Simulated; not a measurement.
# 1T-CaF2 monolayer in a perpendicular field, part 3 of 4

Aim: how the 1T-CaF2 monolayer screens a field along its normal, and what the field does to its bands. A positive field points along +c.

Plane-wave DFT, LDA, built-in PAW (the session's first sound run).

So far, gap along the path (eV): step 3 (atoms held, field 0) 7.33; step 5 (field -0.05 V/Å) 7.32; step 6 (field 0.1 V/Å) 7.31; step 7 (field 0.2 V/Å) 7.26; step 8 (field 0.3 V/Å) 7.15.

### Step 9. Response, atoms held

This step: plane-wave DFT, LDA, built-in PAW; response to a field along the normal, atoms held.

The dipoles give the slope, and the difference of two potentials shows where the field is screened.

Numbers from this step:

```yaml
equivalent_conductor_thickness_p_eps_0ae: 2.098 Å
distance_between_the_outer_atoms: 1.851 Å
```

Table of dipole of the cell by applied field:

| applied field (V/Å) | dipole of the cell (e·Å) |
| --- | --- |
| -0.050 | -0.00618 |
| 0.000 | -1.8e-6 |
| 0.050 | 0.00618 |
| 0.100 | 0.0124 |
| 0.200 | 0.0247 |
| 0.300 | 0.0371 |

Local field over the applied field, running mean. From the potentials at -0.05 and 0.05 V/Å; running mean over 2.5 Å. Local field over applied field against z:

| z (Å) | local field over applied field |
| --- | --- |
| 4.12 | 1.000 |
| 4.56 | 1.000 |
| 4.85 | 1.000 |
| 5.29 | 0.999 |
| 5.73 | 0.998 |
| 6.18 | 0.992 |
| 6.47 | 0.984 |
| 6.91 | 0.954 |
| 7.35 | 0.892 |
| 7.79 | 0.805 |
| 8.09 | 0.736 |
| 8.53 | 0.624 |
| 8.97 | 0.519 |
| 9.26 | 0.459 |
| 9.70 | 0.409 |
| 10.15 | 0.409 |
| 10.59 | 0.459 |
| 10.88 | 0.519 |
| 11.32 | 0.624 |
| 11.76 | 0.736 |
| 12.06 | 0.805 |
| 12.50 | 0.892 |
| 12.94 | 0.954 |
| 13.38 | 0.984 |
| 13.68 | 0.992 |
| 14.12 | 0.998 |
| 14.56 | 0.999 |
| 15.00 | 1.000 |
| 15.29 | 1.000 |
| 15.73 | 1.000 |

Electrons, planar mean, per unit field. Induced electron density against z:

z (Å), induced electron density (e/Å³ per V/Å) and a bar from the least value:
```
     4.12    0.00000 ###############
     4.41    0.00000 ###############
     4.71    0.00000 ###############
     5.00    0.00000 ###############
     5.44    0.00000 ###############
     5.73    0.00001 ###############
     6.03    0.00002 ###############
     6.32    0.00004 ###############
     6.62    0.00009 ################
     6.91    0.00019 ################
     7.21    0.00040 #################
     7.50    0.00079 ####################
     7.94    0.00184 ##########################
     8.23    0.00263 ##############################
     8.53    0.00238 #############################
     8.82    0.00078 ###################
     9.12    0.00180 #########################
     9.41    0.00084 ####################
     9.70   -0.00006 ###############
    10.15    0.00006 ###############
    10.44   -0.00083 ##########
    10.73   -0.00180 #####
    11.03   -0.00078 ###########
    11.32   -0.00238 #
    11.62   -0.00263 
    11.91   -0.00184 ####
    12.35   -0.00079 ##########
    12.65   -0.00040 #############
    12.94   -0.00019 ##############
    13.23   -0.00009 ##############
    13.53   -0.00004 ###############
    13.82   -0.00002 ###############
    14.12   -0.00001 ###############
    14.41    0.00000 ###############
    14.85    0.00000 ###############
    15.15    0.00000 ###############
    15.44    0.00000 ###############
    15.73    0.00000 ###############
```

The smaller of the gaps on the path and on the k-mesh, counted as 0 under 0.03 eV; in a wide-gap layer a fall can come from a state in the tilted vacuum. The gap by applied field:

| applied field (V/Å) | gap (eV) |
| --- | --- |
| -0.050 | 7.32 |
| 0.000 | 7.33 |
| 0.050 | 7.32 |
| 0.100 | 7.31 |
| 0.200 | 7.26 |
| 0.300 | 7.15 |

By hand: between -0.05 and 0.05 V/Å the dipole changes by 0.01237 e·Å, a slope of 0.1237 e·Å²/V. A perfect conductor of thickness t has p = ε₀AEt, so t = 180.95 × 0.1237 / 10.664 = 2.10 Å (e/ε₀ = 180.95 V·Å, A in Å²).

The induced dipole is that of a conductor 2.10 Å thick.

### Step 10. Relaxing in the field, field 0.1 V/Å

This step: plane-wave DFT, LDA, built-in PAW.

Now the atoms may follow the field. A weak field makes forces of meV/Å to tens of meV/Å, so the force tolerance is set well below the usual one.

The input, input.yaml:

```yaml
crystal:
  lattice:
    - [3.5091688794, 0.0, 0.0]
    - [-1.7545844397, 3.0390293957, 0.0]
    - [0.0, 0.0, 19.8511204625]
  atoms:
    - { symbol: F, position: [0.6666666667, 0.3333333333, 0.4533749124] }
    - { symbol: Ca, position: [0.0, 0.0, 0.5] }
    - { symbol: F, position: [0.3333333333, 0.6666666667, 0.5466250876] }
kpoints:
  mp_grid: { grid: [12, 12, 1] }
hamiltonian:
  xc: lda
scf:
  occupations: { method: fermi_dirac, width: 0.05 }
  convergence: { dr2_threshold: 1.0e-10 }
efield:
  axis: 3
  dipole_correction: true
  ramp_position: 0.97
  ramp_width: 0.06
  amplitude: 0.1
relax:
  f_tol: 0.001
  max_steps: 60
output:
  write_potential: true
  write_density: true
  volumetric_format: npy
```

Command:

```console
> dft run input.yaml --threads 2 --pin off --max-ram 3072MiB --backend cpu --events-out ev --progress --plain --runs-dir out
```

Numbers of over 12 decimals in the logs are rounded to 6 here.

Log:

```text
[...]
Crystal: 3 atoms, lattice volume = 211.702 Å³
Basis set: ecut = 420 eV, 4141 PW (Γ)
Bands: 16, of which v1, the nominal top of the filled ones, is band 12 counted from 1 (11 counted from 0)
Symmetry: 6 space group operations
k-points: 19 of 144 (time reversal used)
[...]
SCF iter   1: F=—  HF=-3367.629111 eV  |F-HF|=—  |Δ(HF+E_count)|=         —  Δρ=4.56e-2  dr2=4.81e0  ethr=3.10e-3  p=0.023 e·Å  D=1.98e-2 V/Å  ΔV_dip=-0.39 eV  dr2_dipole=1.73e-4  V_vac-E_F(+/−)=10.05/8.70 eV  ⟨swp⟩=13.0  Hψ=2845  notcnv=0
[...]
SCF iter  11: F=-3365.976593 eV  HF=-3365.976593 eV  |F-HF|=6.82e-12  |Δ(HF+E_count)|=  1.36e-12  Δρ=4.12e-8  dr2=1.35e-12  ethr=1.00e-12  p=0.012 e·Å  D=1.06e-2 V/Å  ΔV_dip=-0.21 eV  dr2_dipole=3.81e-15  V_vac-E_F(+/−)=6.20/4.67 eV  ⟨swp⟩=7.0  Hψ=1602  notcnv=0
SCF 1 converged in 11 iterations: F = -3365.976593 eV  dr2 = 1.35e-12
[...]
relax step   1: F+E_penalty+E_count = -3365.97659339 eV  Δ(F+E_penalty+E_count) = +0.000e0 eV  max|allowed force component| = 9.139e-2 eV/Å  Δτ_max = 0.0000 Å  (11 SCF iters, accepted)
[...]
SCF iter   7: F=-3365.976950 eV  HF=-3365.976950 eV  |F-HF|=3.00e-11  |Δ(HF+E_count)|=   2.21e-9  Δρ=1.70e-7  dr2=3.00e-11  ethr=1.00e-12  p=0.019 e·Å  D=1.66e-2 V/Å  ΔV_dip=-0.33 eV  dr2_dipole=9.35e-14  V_vac-E_F(+/−)=6.13/4.73 eV  ⟨swp⟩=6.2  Hψ=1917  notcnv=0
SCF 2 converged in 7 iterations: F = -3365.976950 eV  dr2 = 3.00e-11
relax step   2: F+E_penalty+E_count = -3365.97695049 eV  Δ(F+E_penalty+E_count) = -3.571e-4 eV  max|allowed force component| = 1.520e-3 eV/Å  Δτ_max = 0.0051 Å  (7 SCF iters, accepted)
SCF iter   1: F=—  HF=-3365.976951 eV  |F-HF|=—  |Δ(HF+E_count)|=         —  Δρ=2.53e-6  dr2=6.59e-8  ethr=2.75e-9  p=0.019 e·Å  D=1.66e-2 V/Å  ΔV_dip=-0.33 eV  dr2_dipole=1.83e-8  V_vac-E_F(+/−)=6.13/4.73 eV  ⟨swp⟩=3.3  Hψ=999  notcnv=0
[...]
SCF iter   5: F=-3365.976951 eV  HF=-3365.976951 eV  |F-HF|=1.64e-11  |Δ(HF+E_count)|=  3.64e-11  Δρ=1.30e-7  dr2=2.32e-11  ethr=1.00e-12  p=0.019 e·Å  D=1.67e-2 V/Å  ΔV_dip=-0.33 eV  dr2_dipole=2.38e-12  V_vac-E_F(+/−)=6.13/4.73 eV  ⟨swp⟩=7.0  Hψ=1599  notcnv=0
SCF 3 converged in 5 iterations: F = -3365.976951 eV  dr2 = 2.32e-11
relax step   3: F+E_penalty+E_count = -3365.97695059 eV  Δ(F+E_penalty+E_count) = -9.960e-8 eV  max|allowed force component| = 6.470e-6 eV/Å  Δτ_max = 0.0001 Å  (5 SCF iters, accepted)
[...]
the band table was solved once a step of the walk had ended and its energy, with any forces and stress, was formed, with the checks that follow a solve (2036 applications of the Hamiltonian). They found nothing against the state; the energy, forces and stress were not computed again (output.eigenvalues in the input reference)
[...]
SCF converged after 5 iterations
Free energy (F): -3365.976951 eV
[...]
Internal energy: -3365.976951 eV  (E = F + TS)
E sigma→0 (E₀):  -3365.976951 eV
Fermi energy:    -3.185946 eV
Dipole field:    D = 0.016655 V/Å  (p = 0.019485 e·Å, saw-weighted, corrected)
Work function:   not extracted (applied field tilts the vacuum); planar V_es + V_field profile in the machine report
[...]
--- Forces (eV/Å), atoms counted from 1 ---
  atom   1  F     -0.00000000    -0.00000000     0.00000792
  atom   2  Ca     0.00000000    -0.00000000     0.00001580
  atom   3  F      0.00000000     0.00000000     0.00000427
  max |Σ_I F_I| component: 2.80e-5 eV/Å
--- Band table (eV; the first three rows and the last of 19) ---
  k-point 0: bands = [... 8 lower, -8.2524, -7.1822, -7.0822, -7.0822, 0.3854, 1.5256, 2.0865, 2.7417]
  k-point 1: bands = [... 8 lower, -8.2375, -7.1664, -7.1302, -7.1064, 0.5299, 1.6034, 2.1882, 2.6603]
  k-point 2: bands = [... 8 lower, -8.2148, -7.3096, -7.1739, -7.0521, 0.9188, 1.8077, 2.4288, 2.6203]
  k-point 18: bands = [... 8 lower, -8.0980, -7.2561, -7.2428, -7.2169, 2.3076, 2.5604, 2.5847, 4.4194]
--- Relaxed structure (3 steps of the walk, 3 accepted, 0 SCFs on fresh bases) ---
  F+E_penalty+E_count = -3365.97695059 eV   max|allowed force component| = 6.470e-6 eV/Å
  atoms:
    - { symbol: F, position: [0.666667, 0.333333, 0.453265] }
    - { symbol: Ca, position: [0, 0, 0.500262] }
    - { symbol: F, position: [0.333333, 0.666667, 0.546473] }
```

Elapsed: 7.9 s, on 2 threads of Arm Neoverse V1, shared host; peak memory 0.36 GiB; 16 s of CPU time.

Relaxation path:

| step | energy less that of the first step (eV) | largest force component (eV/Å) |
| --- | --- | --- |
| 1 | 0.0000 | 0.0914 |
| 2 | -0.0004 | 0.0015 |
| 3 | -0.0004 | 0.0000 |

The run keeps the 6 symmetry operations that it works with, so distortions that break them were not tested.

Final coordinates:

```xyz
3
Lattice="3.5092 0.0000 0.0000 -1.7546 3.0390 0.0000 0.0000 0.0000 19.8511" Properties=species:S:1:pos:R:3
F     1.7546    1.0130    8.9978
Ca    0.0000    0.0000    9.9308
F     0.0000    2.0260   10.8481
```

Numbers from this step:

```yaml
gap_on_the_k_mesh: 7.325 eV
dipole_along_the_normal: 0.01949 e·Å
```

The relaxation took 3 steps and lowered the energy by 3.6e-4 eV; the largest force on the free atoms ends at 6.0e-6 eV/Å.

The dipole is 0.0195 e·Å, and the gap on the mesh 7.325 eV.

### Step 11. Relaxing in the field, field -0.1 V/Å

The opposite sign, again from the field-free geometry; the difference of the two cancels what relaxes without a field.

Edit input.yaml of step 10 so:

```diff
@@ -21,3 +21,3 @@
   ramp_width: 0.06
-  amplitude: 0.1
+  amplitude: -0.1
 relax:
```

Log:

```text
[...]
Crystal: 3 atoms, lattice volume = 211.702 Å³
Basis set: ecut = 420 eV, 4141 PW (Γ)
Bands: 16, of which v1, the nominal top of the filled ones, is band 12 counted from 1 (11 counted from 0)
Symmetry: 6 space group operations
k-points: 19 of 144 (time reversal used)
[...]
k-point 18: bands = [... 8 lower, -8.0980, -7.2561, -7.2428, -7.2169, 2.3076, 2.5604, 2.5847, 4.4194]
--- Relaxed structure (3 steps of the walk, 3 accepted, 0 SCFs on fresh bases) ---
  F+E_penalty+E_count = -3365.97695059 eV   max|allowed force component| = 5.625e-6 eV/Å
  atoms:
    - { symbol: F, position: [0.666667, 0.333333, 0.453527] }
    - { symbol: Ca, position: [0, 0, 0.499738] }
    - { symbol: F, position: [0.333333, 0.666667, 0.546735] }
[key lines of the parts left out:]
SCF converged after 5 iterations
Free energy (F): -3365.976951 eV
Fermi energy:    -3.185946 eV
Dipole field:    D = -0.016655 V/Å  (p = -0.019485 e·Å, saw-weighted, corrected)
```

Wall time 7.8 s (2 threads); peak memory 0.36 GiB; 15 s of CPU time.

Step by step:

| step | energy less that of the first step (eV) | largest force component (eV/Å) |
| --- | --- | --- |
| 1 | 0.0000 | 0.0914 |
| 2 | -0.0004 | 0.0015 |
| 3 | -0.0004 | 0.0000 |

The run keeps the 6 symmetry operations that it works with, so distortions that break them were not tested.

Final coordinates:

```xyz
3
Lattice="3.5092 0.0000 0.0000 -1.7546 3.0390 0.0000 0.0000 0.0000 19.8511" Properties=species:S:1:pos:R:3
F     1.7546    1.0130    9.0030
Ca    0.0000    0.0000    9.9204
F     0.0000    2.0260   10.8533
```

This step gave:

```
dipole along the normal : -0.01949 e·Å
```

The relaxation took 3 steps and lowered the energy by 3.6e-4 eV; the largest force on the free atoms ends at 6.0e-6 eV/Å.

The dipole is -0.0195 e·Å, and the gap on the mesh 7.325 eV.

### Step 12. Response, atoms relaxed

This step: plane-wave DFT, LDA, built-in PAW; response to a field along the normal, atoms relaxed.

The same analysis on the two relaxed runs holds the ionic part too; their mesh is coarser, so small differences from the held value can come from that.

This step gave:

```yaml
equivalent_conductor_thickness_p_eps_0ae: 3.306 Å
distance_between_the_outer_atoms: 1.850 Å
```

Table of dipole of the cell by applied field:

| applied field (V/Å) | dipole of the cell (e·Å) |
| --- | --- |
| -0.1000 | -0.0195 |
| 0.1000 | 0.0195 |

Local field over the applied field, running mean. From the potentials at -0.1 and 0.1 V/Å; running mean over 2.5 Å. Table of local field over applied field by z:

| z (Å) | local field over applied field |
| --- | --- |
| 4.12 | 1.000 |
| 4.56 | 1.000 |
| 4.85 | 1.000 |
| 5.29 | 0.999 |
| 5.73 | 0.998 |
| 6.18 | 0.992 |
| 6.47 | 0.982 |
| 6.91 | 0.936 |
| 7.35 | 0.794 |
| 7.79 | 0.898 |
| 8.09 | 0.980 |
| 8.53 | 0.568 |
| 8.97 | -0.0907 |
| 9.26 | -0.260 |
| 9.70 | 0.0233 |
| 10.15 | 0.0233 |
| 10.59 | -0.260 |
| 10.88 | -0.0907 |
| 11.32 | 0.568 |
| 11.76 | 0.980 |
| 12.06 | 0.898 |
| 12.50 | 0.794 |
| 12.94 | 0.936 |
| 13.38 | 0.982 |
| 13.68 | 0.992 |
| 14.12 | 0.998 |
| 14.56 | 0.999 |
| 15.00 | 1.000 |
| 15.29 | 1.000 |
| 15.73 | 1.000 |

Electrons, planar mean, per unit field. The induced electron density by z:

| z (Å) | induced electron density (e/Å³ per V/Å) |
| --- | --- |
| 4.12 | 1.8e-7 |
| 4.56 | 0 |
| 4.85 | 3.7e-7 |
| 5.29 | 2.2e-6 |
| 5.73 | 7.0e-6 |
| 6.18 | 2.6e-5 |
| 6.47 | 5.9e-5 |
| 6.91 | 2.0e-4 |
| 7.35 | 6.8e-4 |
| 7.79 | 0.00243 |
| 8.09 | 0.00622 |
| 8.53 | 0.0304 |
| 8.97 | -0.00611 |
| 9.26 | -0.0820 |
| 9.70 | -0.0527 |
| 10.15 | 0.0527 |
| 10.59 | 0.0820 |
| 10.88 | 0.00611 |
| 11.32 | -0.0304 |
| 11.76 | -0.00622 |
| 12.06 | -0.00243 |
| 12.50 | -6.8e-4 |
| 12.94 | -2.0e-4 |
| 13.38 | -5.9e-5 |
| 13.68 | -2.6e-5 |
| 14.12 | -7.0e-6 |
| 14.56 | -2.2e-6 |
| 15.00 | -3.7e-7 |
| 15.29 | 0 |
| 15.73 | -1.8e-7 |

The induced dipole is that of a conductor 3.31 Å thick.

### Step 13. Same geometry, cutoff 420 eV, functional LDA

This step: plane-wave DFT, LDA, built-in PAW.

The geometry is kept and the functional is LDA; other changes against the main runs: SCF threshold 1.0e-10 → 1.0e-09 eV and k-mesh 18×18×1 → 6×6×1.

input.yaml, the sections that differ from step 11:

```yaml
kpoints:
  mp_grid: { grid: [6, 6, 1] }
scf:
  occupations: { method: fermi_dirac, width: 0.05 }
  convergence: { dr2_threshold: 1.0e-09 }
efield:
  axis: 3
  dipole_correction: true
  ramp_position: 0.97
  ramp_width: 0.06
  amplitude: 0.1
# crystal, hamiltonian, output: as in step 11
# relax: removed
```

Log:

```text
[...]
Crystal: 3 atoms, lattice volume = 211.702 Å³
Basis set: ecut = 420 eV, 4141 PW (Γ)
Bands: 16, of which v1, the nominal top of the filled ones, is band 12 counted from 1 (11 counted from 0)
Symmetry: 6 space group operations
k-points: 7 of 36 (time reversal used)
[...]
SCF iter   1: F=—  HF=-3367.628985 eV  |F-HF|=—  |Δ(HF+E_count)|=         —  Δρ=4.56e-2  dr2=4.82e0  ethr=3.10e-3  p=0.023 e·Å  D=1.98e-2 V/Å  ΔV_dip=-0.39 eV  dr2_dipole=1.68e-4  V_vac-E_F(+/−)=10.07/8.73 eV  ⟨swp⟩=13.6  Hψ=1048  notcnv=0
[...]
SCF iter  10: F=-3365.976561 eV  HF=-3365.976561 eV  |F-HF|=1.96e-11  |Δ(HF+E_count)|=  2.52e-10  Δρ=2.64e-7  dr2=7.03e-11  ethr=4.17e-12  p=0.012 e·Å  D=1.06e-2 V/Å  ΔV_dip=-0.21 eV  dr2_dipole=6.66e-13  V_vac-E_F(+/−)=6.23/4.70 eV  ⟨swp⟩=6.1  Hψ=571  notcnv=0
SCF 1 converged in 10 iterations: F = -3365.976561 eV  dr2 = 7.03e-11
[...]
SCF converged after 10 iterations
Free energy (F): -3365.976561 eV
[...]
Internal energy: -3365.976561 eV  (E = F + TS)
E sigma→0 (E₀):  -3365.976561 eV
Fermi energy:    -3.217652 eV
Dipole field:    D = 0.010569 V/Å  (p = 0.012366 e·Å, saw-weighted, corrected)
Work function:   not extracted (applied field tilts the vacuum); planar V_es + V_field profile in the machine report
[...]
--- Band table (eV; the first three rows and the last of 7) ---
  k-point 0: bands = [... 8 lower, -8.2550, -7.1816, -7.0826, -7.0826, 0.3757, 1.5218, 2.0558, 2.7394]
  k-point 1: bands = [... 8 lower, -8.2172, -7.3097, -7.1741, -7.0516, 0.9072, 1.8115, 2.3983, 2.6124]
  k-point 2: bands = [... 8 lower, -8.0133, -7.3806, -7.3693, -6.9634, 1.8919, 2.0102, 3.0287, 3.4678]
  k-point 6: bands = [... 8 lower, -8.0852, -7.2721, -7.2271, -7.2170, 2.3055, 2.5554, 2.5852, 4.4187]
```

It took 1.8 s on 2 threads; peak memory 0.33 GiB.

This step gave:

```
dipole along the normal : 0.01237 e·Å
```

The dipole is 0.0124 e·Å.

### Step 14. Same geometry, cutoff 420 eV, functional LDA (run 2)

The same run in the opposite field.

Edit input.yaml of step 13 so:

```diff
@@ -21,3 +21,3 @@
   ramp_width: 0.06
-  amplitude: 0.1
+  amplitude: -0.1
 output:
```

Log:

```text
[...]
Crystal: 3 atoms, lattice volume = 211.702 Å³
Basis set: ecut = 420 eV, 4141 PW (Γ)
Bands: 16, of which v1, the nominal top of the filled ones, is band 12 counted from 1 (11 counted from 0)
Symmetry: 6 space group operations
k-points: 7 of 36 (time reversal used)
[...]
--- Band table (eV; the first three rows and the last of 7) ---
  k-point 0: bands = [... 8 lower, -8.2550, -7.1816, -7.0826, -7.0826, 0.3757, 1.5218, 2.0558, 2.7394]
  k-point 1: bands = [... 8 lower, -8.2172, -7.3097, -7.1741, -7.0516, 0.9072, 1.8115, 2.3983, 2.6124]
  k-point 2: bands = [... 8 lower, -8.0133, -7.3806, -7.3693, -6.9634, 1.8919, 2.0102, 3.0287, 3.4678]
  k-point 6: bands = [... 8 lower, -8.0852, -7.2721, -7.2271, -7.2169, 2.3055, 2.5554, 2.5852, 4.4187]
[key lines of the parts left out:]
SCF converged after 10 iterations
Free energy (F): -3365.976561 eV
Fermi energy:    -3.217651 eV
Dipole field:    D = -0.010570 V/Å  (p = -0.012366 e·Å, saw-weighted, corrected)
```

Wall time 1.9 s (2 threads); peak memory 0.33 GiB.

The dipole is -0.0124 e·Å.

### Step 15. Response at this level

This step: plane-wave DFT, LDA, built-in PAW; response to a field along the normal, atoms held.

The two signs of the field give the slope at this level.

This step gave:

| Property | Result |
| --- | --- |
| equivalent conductor thickness p/(ε₀AE) | 2.098 Å |
| distance between the outer atoms | 1.851 Å |

The induced dipole is that of a conductor 2.10 Å thick.

### Step 16. Same geometry, cutoff 420 eV, functional PBE

This step: plane-wave DFT, PBE, built-in PAW.

The geometry is kept and the functional is PBE; other changes against the main runs: SCF threshold 1.0e-10 → 1.0e-09 eV and k-mesh 18×18×1 → 6×6×1.

Edit input.yaml of step 14 so:

```diff
@@ -12,3 +12,3 @@
 hamiltonian:
-  xc: lda
+  xc: pbe
 scf:
@@ -21,3 +21,3 @@
   ramp_width: 0.06
-  amplitude: -0.1
+  amplitude: 0.1
 output:
```

Log:

```text
[...]
Crystal: 3 atoms, lattice volume = 211.702 Å³
Basis set: ecut = 420 eV, 4141 PW (Γ)
Bands: 16, of which v1, the nominal top of the filled ones, is band 12 counted from 1 (11 counted from 0)
Symmetry: 6 space group operations
k-points: 7 of 36 (time reversal used)
[...]
--- Band table (eV; the first three rows and the last of 7) ---
  k-point 0: bands = [... 8 lower, -7.8600, -6.8165, -6.7203, -6.7203, 0.7101, 1.6068, 2.0902, 3.2296]
  k-point 1: bands = [... 8 lower, -7.8207, -6.9398, -6.8090, -6.6902, 1.2227, 1.9733, 2.5025, 2.9839]
  k-point 2: bands = [... 8 lower, -7.6252, -7.0108, -7.0006, -6.6038, 2.2846, 2.4977, 3.2435, 3.7555]
  k-point 6: bands = [... 8 lower, -7.6914, -6.9054, -6.8599, -6.8516, 2.7521, 3.0844, 3.1138, 4.8199]
[key lines of the parts left out:]
SCF converged after 10 iterations
Free energy (F): -3439.329182 eV
Fermi energy:    -2.870776 eV
Dipole field:    D = 0.010538 V/Å  (p = 0.012328 e·Å, saw-weighted, corrected)
```

It took 1.9 s on 2 threads; peak memory 0.33 GiB.

The dipole is 0.0123 e·Å.

### Step 17. Same geometry, cutoff 420 eV, functional PBE (run 2)

The same run in the opposite field.

Edit input.yaml of step 16 so:

```diff
@@ -21,3 +21,3 @@
   ramp_width: 0.06
-  amplitude: 0.1
+  amplitude: -0.1
 output:
```

Log:

```text
[...]
Crystal: 3 atoms, lattice volume = 211.702 Å³
Basis set: ecut = 420 eV, 4141 PW (Γ)
Bands: 16, of which v1, the nominal top of the filled ones, is band 12 counted from 1 (11 counted from 0)
Symmetry: 6 space group operations
k-points: 7 of 36 (time reversal used)
[...]
--- Band table (eV; the first three rows and the last of 7) ---
  k-point 0: bands = [... 8 lower, -7.8600, -6.8165, -6.7203, -6.7203, 0.7101, 1.6068, 2.0902, 3.2296]
  k-point 1: bands = [... 8 lower, -7.8207, -6.9398, -6.8090, -6.6902, 1.2227, 1.9733, 2.5025, 2.9839]
  k-point 2: bands = [... 8 lower, -7.6252, -7.0108, -7.0006, -6.6038, 2.2846, 2.4977, 3.2435, 3.7555]
  k-point 6: bands = [... 8 lower, -7.6914, -6.9054, -6.8599, -6.8516, 2.7521, 3.0844, 3.1138, 4.8199]
[key lines of the parts left out:]
SCF converged after 10 iterations
Free energy (F): -3439.329182 eV
Fermi energy:    -2.870775 eV
Dipole field:    D = -0.010538 V/Å  (p = -0.012328 e·Å, saw-weighted, corrected)
```

Elapsed: 1.9 s, on 2 threads; peak memory 0.33 GiB; 3.6 s of CPU time.

The dipole is -0.0123 e·Å.

### Step 18. Response at this level

This step: plane-wave DFT, PBE, built-in PAW; response to a field along the normal, atoms held.

The induced dipole is that of a conductor 2.09 Å thick.

[end of part 3 of 4]

[Logs are printed without paths, hosts, clocks, repeated set-up lines and the standing remarks that a program may print on its own settings, such as how far it seeks lower states.]

[Hosts, paths, dates, database ids (printed as entryN), source tags and the programs' standing remarks are cut or masked in the printed files.]

[Maps of the electrostatic potential energy from the program leave out the sawtooth potential of an applied field or a dipole correction, so their vacuum need not be flat; planar profiles and work functions include it.]
